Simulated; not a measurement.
# Simulated STM of Pb(110) with every second atom of each close-packed row removed, part 2 of 3

Aim: Tersoff-Hamann images and vacuum spectra of Pb(110) with every second atom of each close-packed row removed.

Plane-wave DFT, PBE, built-in PAW (the session's first sound run).

So far, work function, upper face (eV): step 2 (relaxing the slab) 3.72.

## (3) Images and spectra

This step: plane-wave DFT, PBE, built-in PAW; Tersoff-Hamann images.

In the Tersoff-Hamann model the current follows the density of the states between the Fermi level and the bias, at the tip's place. That density is a faint tail, so the mesh is dense, empty bands are added and converged tightly, and narrow windows give the spectrum.

Contents of input.yaml:

```yaml
crystal:
  lattice:
    - [4.95, 0.0, 0.0]
    - [0.0, 7.0003571337, 0.0]
    - [0.0, 0.0, 24.0003571337]
  atoms:
    - { symbol: Pb, position: [0.0, 0.0, 0.3541613965] }
    - { symbol: Pb, position: [0.0, 0.5, 0.3541613965] }
    - { symbol: Pb, position: [0.5, 0.25, 0.4270806983] }
    - { symbol: Pb, position: [0.5, 0.75, 0.4270806983] }
    - { symbol: Pb, position: [0.0, 0.0, 0.4999224141] }
    - { symbol: Pb, position: [0.0, 0.5, 0.5000377561] }
    - { symbol: Pb, position: [0.5, 0.2471062344, 0.5748342656] }
    - { symbol: Pb, position: [0.5, 0.7528937656, 0.5748342656] }
    - { symbol: Pb, position: [0.0, 0.0, 0.6353700967] }
kpoints:
  mp_grid: { grid: [12, 10, 1] }
hamiltonian:
  xc: pbe
scf:
  occupations: { method: fermi_dirac, width: 0.05 }
  convergence: { dr2_threshold: 1.0e-09 }
  n_extra_bands: 20
efield:
  axis: 3
  dipole_correction: true
  ramp_position: 0.97
  ramp_width: 0.06
output:
  band_densities:
    - { e_range: [-0.3, 0] }
    - { e_range: [-1.0, 0] }
    - { e_range: [-2.0, 0] }
    - { e_range: [0, 0.3] }
    - { e_range: [0, 1.0] }
    - { e_range: [0, 2.0] }
    - { e_range: [-2.0, -1.8] }
    - { e_range: [-1.8, -1.6] }
    - { e_range: [-1.6, -1.4] }
    - { e_range: [-1.4, -1.2] }
    - { e_range: [-1.2, -1.0] }
    - { e_range: [-1.0, -0.8] }
    - { e_range: [-0.8, -0.6] }
    - { e_range: [-0.6, -0.4] }
    - { e_range: [-0.4, -0.2] }
    - { e_range: [-0.2, 0.0] }
    - { e_range: [0.0, 0.2] }
    - { e_range: [0.2, 0.4] }
    - { e_range: [0.4, 0.6] }
    - { e_range: [0.6, 0.8] }
    - { e_range: [0.8, 1.0] }
    - { e_range: [1.0, 1.2] }
    - { e_range: [1.2, 1.4] }
    - { e_range: [1.4, 1.6] }
    - { e_range: [1.6, 1.8] }
    - { e_range: [1.8, 2.0] }
  band_residual_tolerance: 0.0001
  dos: { projected: true, e_range: [-5, 4] }
  write_potential: true
  write_density: true
  volumetric_format: npy
```

Launch:

```bash
> dft run input.yaml --threads 4 --pin off --max-ram 6144MiB --backend cpu --events-out ev --progress --plain --runs-dir out
```

Numbers of over 12 decimals in the logs are rounded to 6 here.

Log:

```text
[...]
Crystal: 9 atoms, lattice volume = 831.655 Å³
Basis set: ecut = 420 eV, 16259 PW (Γ)
Bands: 83, of which v1, the nominal top of the filled ones, is band 63 counted from 1 (62 counted from 0)
Symmetry: 4 space group operations
[...]
k-points: 42 of 120
[...]
SCF iter   1: F=—  HF=-107156.009731 eV  |F-HF|=—  |Δ(HF+E_count)|=         —  Δρ=1.28e-3  dr2=1.71e-1  ethr=1.77e-3  p=-0.006 e·Å  D=-1.32e-3 V/Å  ΔV_dip=0.03 eV  dr2_dipole=6.36e-2  V_vac-E_F(+/−)=3.60/3.57 eV  ⟨swp⟩=6.8  Hψ=14561  notcnv=0  defer=214
[...]
SCF iter  10: F=-107156.005523 eV  HF=-107156.005523 eV  |F-HF|=8.73e-11  |Δ(HF+E_count)|=   1.24e-9  Δρ=7.81e-8  dr2=1.11e-10  ethr=1.00e-12  p=-0.026 e·Å  D=-5.64e-3 V/Å  ΔV_dip=0.14 eV  dr2_dipole=1.32e-12  V_vac-E_F(+/−)=3.70/3.56 eV  ⟨swp⟩=16.5  Hψ=17080  notcnv=0
SCF 1 converged in 10 iterations: F = -107156.005523 eV  dr2 = 1.11e-10
[...]
SCF converged after 10 iterations
Free energy (F): -107156.005523 eV
[...]
Internal energy: -107155.952832 eV  (E = F + TS)
E sigma→0 (E₀):  -107155.979178 eV
Entropy (-TS):   -0.052691 eV (-5.855 meV/atom)
Fermi energy:    1.150116 eV
Dipole field:    D = -0.005639 V/Å  (p = -0.025919 e·Å, saw-weighted, corrected)
Work function:   Φ+ = 3.6991 eV   Φ− = 3.5638 eV
[...]
--- Band table (eV; the first three rows and the last of 42) ---
  k-point 0: bands = [... 59 lower, -0.0348, 0.0004, 0.4947, 1.3345, 1.6548, 1.8700, 2.1217, 2.2161, ... 16 higher]
  k-point 1: bands = [... 59 lower, -0.0098, 0.4397, 0.5063, 1.2850, 1.4571, 1.7455, 2.0074, 2.4653, ... 16 higher]
  k-point 2: bands = [... 59 lower, 0.0559, 0.5252, 0.9226, 0.9656, 1.3172, 1.8856, 1.9209, 2.4443, ... 16 higher]
  k-point 41: bands = [... 59 lower, 0.2416, 0.3045, 0.3163, 0.4572, 1.3857, 1.6451, 1.8979, 2.0602, ... 16 higher]
--- Band densities, each state counted as filled ---
  window                                       electrons  max residual (eV)  cut levels
  e_range: [-0.3, 0]                            1.816667             3.9e-6           0
  e_range: [-1, 0]                              5.500000             3.9e-6           0
  e_range: [-2, 0]                             11.400000             3.9e-6           0
  e_range: [0, 0.3]                             1.816667             3.7e-5           0
  e_range: [0, 1]                               5.633333             3.7e-5           0
  e_range: [0, 2]                              12.900000             3.7e-5           0
  e_range: [-2, -1.8]                           1.516667             2.5e-6           0
  e_range: [-1.8, -1.6]                         0.900000             2.6e-6           0
  e_range: [-1.6, -1.4]                         1.250000             2.4e-6           0
  e_range: [-1.4, -1.2]                         1.250000             2.6e-6           0
  e_range: [-1.2, -1]                           0.983333             2.7e-6           0
  e_range: [-1, -0.8]                           1.200000             2.6e-6           0
  e_range: [-0.8, -0.6]                         0.983333             3.0e-6           0
  e_range: [-0.6, -0.4]                         0.883333             2.9e-6           0
  e_range: [-0.4, -0.2]                         1.100000             3.3e-6           0
  e_range: [-0.2, 0]                            1.333333             3.9e-6           0
  e_range: [0, 0.2]                             1.300000             3.7e-5           0
  e_range: [0.2, 0.4]                           1.050000             3.7e-5           0
  e_range: [0.4, 0.6]                           1.083333             3.7e-5           0
  e_range: [0.6, 0.8]                           1.350000             3.4e-5           0
  e_range: [0.8, 1]                             0.850000             3.4e-5           0
  e_range: [1, 1.2]                             1.083333             3.5e-5           0
  e_range: [1.2, 1.4]                           1.583333             3.3e-5           0
  e_range: [1.4, 1.6]                           1.333333             3.4e-5           0
  e_range: [1.6, 1.8]                           2.000000             3.5e-5           0
  e_range: [1.8, 2]                             1.266667             3.4e-5           0
```

Run time: 36 s. Hardware: 4 threads of AMD EPYC 9R45, shared host; peak memory 3.8 GiB; 2.3 min of CPU time.

Reading the cycles: dr2 is the Hartree energy of the density residual (eV), the measure of convergence; HF is the Harris–Foulkes estimate of the energy, which meets the free energy F at convergence.

Numbers from this step:

```
energy at zero smearing        : -107155.9792 eV
work function, upper face      : 3.699 eV
work function, lower face      : 3.564 eV
dipole along the normal        : -0.02592 e·Å
decay constant at -0.3 V       : 1.041 Å⁻¹
decay constant at -1 V         : 1.116 Å⁻¹
decay constant at -2 V         : 1.143 Å⁻¹
decay constant at +0.3 V       : 1.004 Å⁻¹
decay constant at +1 V         : 0.9846 Å⁻¹
decay constant at +2 V         : 0.8325 Å⁻¹
step between the vacuum levels : 0.1354 eV
```

Tip height over the top atom over a1 and a2. Constant current at the density 1.326e-05 e/Å^3, sample bias +0.3 V.

Ten even steps from '_' (3.45 Å) to '@' (4.34 Å):
```
@@@@@@@@@@%%%%##########%%%%@@@@@@@@
@@@@@@@@%%%%##############%%%%@@@@@@
@@@@%%%%%%######******######%%%%%%@@
%%%%%%%%####**************####%%%%%%
########******++++++++++******######
**********++++++======++++++********
++++++++==========--==========++++++
======--------------------------====
::::::::::::::::::::::::::::::::::::
....................................
____________________________________
____________________________________
____________________________________
....................................
::::::::::::::::::::::::::::::::::::
======--------------------------====
++++++++==========--==========++++++
**********++++++======++++++********
########******++++++++++******######
%%%%%%%%####**************####%%%%%%
@@@@%%%%%%######******######%%%%%%@@
@@@@@@@@%%%%##############%%%%@@@@@@
@@@@@@@@@@%%%%##########%%%%@@@@@@@@
@@@@@@@@@@%%%%##########%%%%@@@@@@@@
```
Columns: a1 from 0 to 0.944; rows upwards: a2 from 0 to 0.958.

Tip height over the top atom over a1 and a2. Constant current at the density 4.617e-05 e/Å^3, sample bias +1 V.

Values in Å, 12 rows by 16 columns, each cell a mean:
```
4.40 4.39 4.36 4.31 4.25 4.18 4.10 4.05 4.03 4.05 4.11 4.18 4.25 4.31 4.36 4.39
4.31 4.30 4.27 4.22 4.16 4.09 4.02 3.97 3.95 3.98 4.03 4.10 4.17 4.23 4.27 4.30
4.15 4.14 4.11 4.06 4.01 3.94 3.88 3.83 3.82 3.84 3.89 3.95 4.01 4.07 4.11 4.14
3.91 3.90 3.88 3.84 3.79 3.74 3.69 3.65 3.64 3.66 3.69 3.74 3.79 3.84 3.88 3.91
3.64 3.63 3.61 3.58 3.55 3.52 3.49 3.47 3.47 3.47 3.49 3.52 3.55 3.59 3.61 3.63
3.44 3.44 3.43 3.41 3.40 3.38 3.37 3.37 3.36 3.37 3.37 3.39 3.40 3.42 3.43 3.44
3.52 3.51 3.50 3.48 3.45 3.43 3.42 3.40 3.40 3.40 3.42 3.44 3.46 3.48 3.50 3.51
3.78 3.77 3.74 3.71 3.67 3.62 3.59 3.56 3.55 3.56 3.59 3.63 3.67 3.71 3.75 3.77
4.04 4.03 4.00 3.96 3.90 3.84 3.79 3.75 3.73 3.75 3.79 3.85 3.91 3.96 4.00 4.03
4.24 4.23 4.20 4.15 4.09 4.02 3.96 3.91 3.89 3.91 3.97 4.03 4.10 4.16 4.20 4.23
4.36 4.35 4.32 4.27 4.21 4.14 4.07 4.02 4.00 4.02 4.08 4.15 4.22 4.28 4.32 4.35
4.42 4.40 4.37 4.33 4.26 4.19 4.12 4.07 4.04 4.07 4.13 4.20 4.27 4.33 4.38 4.41
```
Columns: a1 from 0 to 0.944; rows upwards: a2 from 0 to 0.958.

Tip height over the top atom over a1 and a2. Constant current at the density 2.202e-04 e/Å^3, sample bias +2 V.

Values in Å, 12 rows by 16 columns, each cell a mean:
```
4.45 4.44 4.41 4.36 4.29 4.22 4.15 4.09 4.07 4.10 4.16 4.23 4.30 4.36 4.41 4.44
4.35 4.34 4.30 4.25 4.19 4.11 4.04 3.98 3.96 3.99 4.05 4.12 4.20 4.26 4.31 4.34
4.16 4.15 4.12 4.06 4.00 3.92 3.85 3.79 3.77 3.80 3.86 3.93 4.00 4.07 4.12 4.15
3.89 3.88 3.85 3.79 3.73 3.66 3.59 3.54 3.52 3.54 3.59 3.66 3.74 3.80 3.85 3.88
3.57 3.56 3.53 3.48 3.43 3.37 3.31 3.28 3.26 3.28 3.32 3.37 3.43 3.49 3.53 3.56
3.35 3.34 3.31 3.28 3.23 3.19 3.15 3.13 3.12 3.13 3.16 3.19 3.24 3.28 3.32 3.34
3.43 3.42 3.39 3.35 3.30 3.25 3.21 3.18 3.17 3.18 3.21 3.26 3.31 3.36 3.40 3.43
3.73 3.72 3.69 3.64 3.58 3.51 3.45 3.40 3.38 3.40 3.45 3.51 3.58 3.64 3.69 3.72
4.04 4.02 3.99 3.94 3.87 3.80 3.72 3.67 3.65 3.67 3.73 3.80 3.88 3.94 3.99 4.03
4.27 4.25 4.22 4.17 4.10 4.03 3.95 3.90 3.88 3.90 3.96 4.04 4.11 4.18 4.23 4.26
4.41 4.40 4.37 4.32 4.25 4.18 4.11 4.05 4.03 4.05 4.11 4.19 4.26 4.32 4.37 4.40
4.47 4.46 4.43 4.38 4.32 4.24 4.17 4.11 4.09 4.12 4.18 4.25 4.32 4.39 4.43 4.46
```
Columns: a1 from 0 to 0.944; rows upwards: a2 from 0 to 0.958.

Tip height over the top atom over a1 and a2. Constant current at the density 2.552e-05 e/Å^3, sample bias -2 V.

Ten even steps from '_' (3.30 Å) to '@' (4.38 Å):
```
@@@@@@@@%%%%######**######%%%%@@@@@@
@@@@@@@@%%%%####******####%%%%@@@@@@
@@@@@@%%%%####**********####%%%%@@@@
%%%%%%%%####******++******####%%%%%%
%%%%######****++++++++++****######%%
####******++++==========++++******##
****++++++======------======++++++**
++========------::::::------========
----------::::::......::::::--------
::::::::........______........::::::
..........__________________........
......__________________________....
..........__________________........
::::::::........______........::::::
----------::::::......::::::--------
++========------::::::------========
****++++++======------======++++++**
####******++++==========++++******##
%%%%######****++++++++++****######%%
%%%%%%%%####******++******####%%%%%%
@@@@@@%%%%####**********####%%%%@@@@
@@@@@@@@%%%%####******####%%%%@@@@@@
@@@@@@@@%%%%######**######%%%%@@@@@@
@@@@@@@@%%%%######**######%%%%@@@@@@
```
Columns: a1 from 0 to 0.944; rows upwards: a2 from 0 to 0.958.

Density over a1 and a2. Constant height 4 Å over the top atom, sample bias -2 V.

Ten even steps from '0' (0.68 × 1e-5 e/Å³) to '9' (6.73 × 1e-5 e/Å³):
```
998865443334456889
988765433333456788
777654433233445677
666544322222344566
554433222222233445
333322211111222333
222221111111112222
111111100000111111
111000000000000011
000000000000000000
000000000000000000
000000000000000000
000000000000000000
000000000000000000
111000000000000011
111111100000111111
222221111111112222
333322211111222333
554433222222233445
666544322222344566
777654433233445677
988765433333456788
998865443334456889
999876543334567899
```
Columns: a1 from 0 to 0.944; rows upwards: a2 from 0 to 0.958.

The local density of states 4 A over the top atom by energy, zero at the Fermi level; values in e/(Å³ eV):

| energy (eV) | mean over the cell | over Pb (atom 9) |
| --- | --- | --- |
| -1.90 | 7.9e-6 | 2.7e-5 |
| -1.70 | 6.2e-6 | 2.0e-5 |
| -1.50 | 6.5e-6 | 1.7e-5 |
| -1.30 | 6.4e-6 | 1.1e-5 |
| -1.10 | 1.0e-5 | 2.8e-5 |
| -0.90 | 1.6e-5 | 4.9e-5 |
| -0.70 | 1.6e-5 | 4.7e-5 |
| -0.50 | 1.3e-5 | 4.4e-5 |
| -0.30 | 1.2e-5 | 2.5e-5 |
| -0.10 | 3.4e-5 | 6.9e-5 |
| 0.10 | 4.9e-5 | 1.0e-4 |
| 0.30 | 3.4e-5 | 8.3e-5 |
| 0.50 | 5.4e-5 | 1.3e-4 |
| 0.70 | 7.5e-5 | 2.1e-4 |
| 0.90 | 1.9e-5 | 5.1e-5 |
| 1.10 | 4.4e-5 | 1.4e-4 |
| 1.30 | 1.7e-4 | 4.2e-4 |
| 1.50 | 2.2e-4 | 5.1e-4 |
| 1.70 | 3.0e-4 | 8.0e-4 |
| 1.90 | 1.4e-4 | 3.0e-4 |

States from -2 to 0 eV. Table of planar mean of the window's density by height over the top atom:

| height over the top atom (Å) | planar mean of the window's density (e/Å³) |
| --- | --- |
| 1.50 | 0.00630 |
| 1.75 | 0.00382 |
| 2.00 | 0.00226 |
| 2.25 | 0.00132 |
| 2.50 | 7.6e-4 |
| 2.75 | 4.3e-4 |
| 3.00 | 2.5e-4 |
| 3.25 | 1.4e-4 |
| 3.50 | 8.0e-5 |
| 3.75 | 4.5e-5 |
| 4.00 | 2.6e-5 |
| 4.25 | 1.4e-5 |
| 4.50 | 8.1e-6 |
| 4.75 | 4.6e-6 |
| 5.00 | 2.6e-6 |
| 5.25 | 1.5e-6 |
| 5.50 | 8.2e-7 |
| 5.75 | 4.7e-7 |
| 6.00 | 2.6e-7 |
| 6.25 | 1.5e-7 |
| 6.50 | 8.6e-8 |
| 6.75 | 4.9e-8 |
| 7.00 | 2.9e-8 |

Projected DOS per atom over height of the atomic layer and energy from the Fermi level. Layers: Pb2 Pb2 Pb2 Pb2 Pb from below.

Ten even steps from '0' (0.00 states/eV) to '9' (1.14 states/eV), each cell a mean:
```
46553
68866
56657
78667
66565
97679
74566
62445
82449
93447
54357
54359
55365
55554
66765
57874
34532
01210
00000
00000
00000
00000
```
Columns: height of the atomic layer (Å) from 8.5 to 15.2 (not evenly spaced); rows upwards: energy from the Fermi level (eV) from -4.97 to 3.92.

Band density in the cb plane at fractional x = 0.000, with atoms of Pb within 0.2 Å of it.

Ten steps, logarithmic in the rise over the least value, from '0' (0.00 × 1e-2 Å⁻³) to '9' (2.27 × 1e-2 Å⁻³), each cell a mean:
```
00012356786997787667666777776898676542100000
00012346787777876666666777777677776532100000
00012345788888776556667666678888876432100000
00011245678887765555666655667888765421100000
00011245677777655555555555566777654321000000
00011345677777666555666655555555543211000000
00012345677777777766666776554444332110000000
00012346777677888877656777544333221100000000
00012356777897898887777787654322211000000000
00012356777998899887888787654322211000000000
00012356776787898887666787644332221100000000
00012346777777887777666776544443322110000000
00012345677777766666666665555555433210000000
00011245677777655555555555556666554321000000
00011245677777655445566555567777765321000000
00012345678888765556666666678888876432100000
00012346788777876566666776778777876532100000
00012356787886787667666777777797676532100000
00012356887997787667756777775899577542100000
```
Columns run along c (16.0 Å, from fractional 0.18 to 0.84 of the cell), rows up along b (7.0 Å). Atoms in or near the plane, at fractional coordinates: Pb at (0.35, 0.00), Pb at (0.35, 0.50), Pb at (0.50, 0.00), Pb at (0.50, 0.50), Pb at (0.64, 0.00).

Band density in the cb plane at fractional x = 0.000, with atoms of Pb within 0.2 Å of it.

Ten steps, logarithmic in the rise over the least value, from '0' (0.000 Å⁻³) to '9' (0.073 Å⁻³), each cell a mean:
```
00001245675886666677756677775898787642100000
00001235677666765567766667787677887542100000
00001235677777765456776666778888876532100000
00001234567777655445666556678888765421000000
00001234567777655455665555667777654321000000
00001235677777766556666655556665543210000000
00001245678777777666667766555444332110000000
00011346787676787776666776544333221100000000
00012346787897788776777787643322111000000000
00012346787998788776777787643322110000000000
00012346787786788776666787544332211000000000
00011345788777777766667776554443321100000000
00001235677877766666666665555555432210000000
00001234667777665555666555566666543211000000
00001234567777655445666555677787765321000000
00001234677877665456666666778888876432100000
00001235677777765567776666788778887532100000
00001235676785666677766677776798787542100000
00001245666896566677636777775899787642100000
```
Columns run along c (16.0 Å, from fractional 0.18 to 0.84 of the cell), rows up along b (7.0 Å). Atoms in or near the plane, at fractional coordinates: Pb at (0.35, 0.00), Pb at (0.35, 0.50), Pb at (0.50, 0.00), Pb at (0.50, 0.50), Pb at (0.64, 0.00).

Band density in the cb plane at fractional x = 0.000, with atoms of Pb within 0.2 Å of it.

Ten steps, logarithmic in the rise over the least value, from '0' (0.00 Å⁻³) to '9' (0.11 Å⁻³), each cell a mean:
```
00001245776896677788788788875898787642100000
00001245787776777788777777887677887542100000
00001235678888776677887777788888876532100000
00001234678888766667777766778888765421000000
00001234677887766666677666667777654321000000
00001235678888776666777766666665543210000000
00001245788888877777777876655544332110000000
00011346788777888888777887654433221100000000
00012356887997788887888887654332111000000000
00012357887998788887888888654322110000000000
00012356887886788887777887654332211000000000
00011346788877887777777887655443321100000000
00001245678888777677777776655555432110000000
00001235677888776666777666666666543211000000
00001234677888766666777666677777765321000000
00001235678888776667777777778888876432100000
00001235678777776778877777788778887532100000
00001245777886677788777788886798887642100000
00001245776997577788878788875999788642100000
```
Columns run along c (16.0 Å, from fractional 0.18 to 0.84 of the cell), rows up along b (7.0 Å). Atoms in or near the plane, at fractional coordinates: Pb at (0.35, 0.00), Pb at (0.35, 0.50), Pb at (0.50, 0.00), Pb at (0.50, 0.50), Pb at (0.64, 0.00).

By hand: a state at energy E under a flat barrier decays with κ = 0.512 √(barrier in eV) Å⁻¹. For the window at +0.3 V the mean barrier is 3.70 − (+0.15) = 3.55 eV, so κ = 0.97 Å⁻¹ for states at the zone centre; the fit gives 1.00 Å⁻¹. It is larger, as for states with momentum along the surface, which decay faster.

Over the biases and setpoints the corrugation runs from 0.89 to 1.4 Å.

[end of part 2 of 3]

[Logs are printed without paths, hosts, clocks, repeated set-up lines and the standing remarks that a program may print on its own settings, such as how far it seeks lower states.]

[Hosts, paths, dates, database ids (printed as entryN), source tags and the programs' standing remarks are cut or masked in the printed files.]
